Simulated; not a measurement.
```cif
data_pd
_symmetry_space_group_name_H-M 'P 1'
_symmetry_Int_Tables_number 1
_cell_length_a 2.7505
_cell_length_b 2.7505
_cell_length_c 62.9155
_cell_angle_alpha 90.000
_cell_angle_beta 90.000
_cell_angle_gamma 120.000
_cell_volume 412.20
loop_
_atom_site_label
_atom_site_type_symbol
_atom_site_fract_x
_atom_site_fract_y
_atom_site_fract_z
_atom_site_occupancy
Pd1 Pd 0.00000 0.00000 0.11126 1
Pd2 Pd 0.33333 0.66667 0.14696 1
Pd3 Pd 0.66667 0.33333 0.18265 1
Pd4 Pd 0.00000 0.00000 0.21835 1
Pd5 Pd 0.33333 0.66667 0.25404 1
Pd6 Pd 0.66667 0.33333 0.28974 1
Pd7 Pd 0.00000 0.00000 0.32543 1
Pd8 Pd 0.33333 0.66667 0.36113 1
Pd9 Pd 0.66667 0.33333 0.39682 1
Pd10 Pd 0.00000 0.00000 0.43252 1
Pd11 Pd 0.33333 0.66667 0.46821 1
Pd12 Pd 0.00000 0.00000 0.53179 1
Pd13 Pd 0.33333 0.66667 0.56748 1
Pd14 Pd 0.66667 0.33333 0.60318 1
Pd15 Pd 0.00000 0.00000 0.63887 1
Pd16 Pd 0.33333 0.66667 0.67457 1
Pd17 Pd 0.66667 0.33333 0.71026 1
Pd18 Pd 0.00000 0.00000 0.74596 1
Pd19 Pd 0.33333 0.66667 0.78165 1
Pd20 Pd 0.66667 0.33333 0.81735 1
Pd21 Pd 0.00000 0.00000 0.85304 1
Pd22 Pd 0.33333 0.66667 0.88874 1
_calc_subject 'Current across vacuum gaps: Pd(111) / 4.0 Å vacuum / Pd(111) and others'
_calc_method 'plane-wave DFT, PBE, PAW files; density and current solved under bias between two reservoirs (Landauer), atoms on ideal sites; PAW set soft_1 (and 2 further levels or steps)'
_calc_program 'unnamed code'
_calc_settings_of_one_run 'cutoff 420 eV, 8×8×1 k-mesh, Fermi-Dirac occupations, smearing width 0.1 eV, left face Pd(111), right face Pd(111), gap 4 A, plane to plane, PAW set soft 1'
_calc_cost '2 runs, 20 min in all on 4 threads of Arm Neoverse V1, shared host (the runs of this entry)'
_calc_notes 'The program’s warnings: xc potential rough in thin density. On every other k-point the current at 5.5 Å differs by up to 5.3 % (at 0.4 V), a sign, though no proof, that the mesh serves.'
_calc_i_v_at_0p4_v_gap_4_a '0.2157 G0 per cell'
_calc_i_v_at_0p4_v_gap_5p5_a '0.01675 G0 per cell'
_calc_decay_constant_beta_between_the_two_widest_gaps '1.70 Å⁻¹'
_calc_apparent_barrier_2beta_2_8m_from_the_widest_gaps '2.77 eV'
```

[Logs are printed without paths, hosts, clocks, repeated set-up lines and the standing remarks that a program may print on its own settings, such as how far it seeks lower states.]

[Hosts, paths, dates, database ids (printed as entryN), source tags and the programs' standing remarks are cut or masked in the printed files.]
